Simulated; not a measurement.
Entries from a set of simulations; values are calculated unless marked as measured.

## Simulated STM of Cu(100)-p(2x2)-Fe surface alloy

The cell holds 16 atoms: 15 Cu and 1 Fe. Its edges and angles: a = 5.105 Å, b = 5.105 Å, c = 22.715 Å, α = 90.0°, β = 90.0°, γ = 90.0°. Vacuum lies along c.

```yaml
method: plane-wave DFT, PBEsol, built-in PAW; Tersoff-Hamann images (and 1 further level or step)
program: unnamed code
settings_of_one_run: cutoff 420 eV, 12×12×1 k-mesh, Fermi-Dirac occupations, smearing width 0.05 eV, collinear spin, surface Cu(100)-p(2x2)-Fe surface alloy, biases (-0.3, -1, -2, 0.3, 1, 2) V, heights (3.5) Å, PAW set soft 2, starting moments on Fe, summing to 3 μB
cost: 4 runs, 9.5 min in all on 4 threads of Intel Xeon Platinum 8488C (Sapphire Rapids), shared host (the runs of this entry)
notes: The run is spin-polarised, with a total moment of 2.95 μB a cell (absolute 3.66). The program’s warnings: moment headroom below auto, published levels not confirmed and xc potential rough in thin density. The in-plane cell was held at the value typed in, not relaxed.
work_function: 4.63 eV
filled_states_sample_bias_minus_0p3_v_setpoint_the_mean_density_at_3p5_a: corrugation 0.13 Å, highest over Cu
filled_states_sample_bias_minus_1_v_setpoint_the_mean_density_at_3p5_a: corrugation 0.11 Å, highest over Cu
filled_states_sample_bias_minus_2_v_setpoint_the_mean_density_at_3p5_a: corrugation 0.089 Å, highest over Cu
empty_states_sample_bias_plus_0p3_v_setpoint_the_mean_density_at_3p5_a: corrugation 0.057 Å, highest over Cu
empty_states_sample_bias_plus_1_v_setpoint_the_mean_density_at_3p5_a: corrugation 0.21 Å, highest over Fe
empty_states_sample_bias_plus_2_v_setpoint_the_mean_density_at_3p5_a: corrugation 0.20 Å, highest over Fe
```

The bright spots lie over Cu in the filled states and over Cu or, by bias and height, over Fe in the empty states, with corrugations from 0.057 to 0.21 Å. Between 3 and 5 Å the density falls as exp(−2κz) with κ from 0.97 to 1.23 Å⁻¹, so the current drops by a factor of 7.0 to 12 per ångström.

[Logs are printed without paths, hosts, clocks, repeated set-up lines and the standing remarks that a program may print on its own settings, such as how far it seeks lower states.]

[Hosts, paths, dates, database ids (printed as entryN), source tags and the programs' standing remarks are cut or masked in the printed files.]
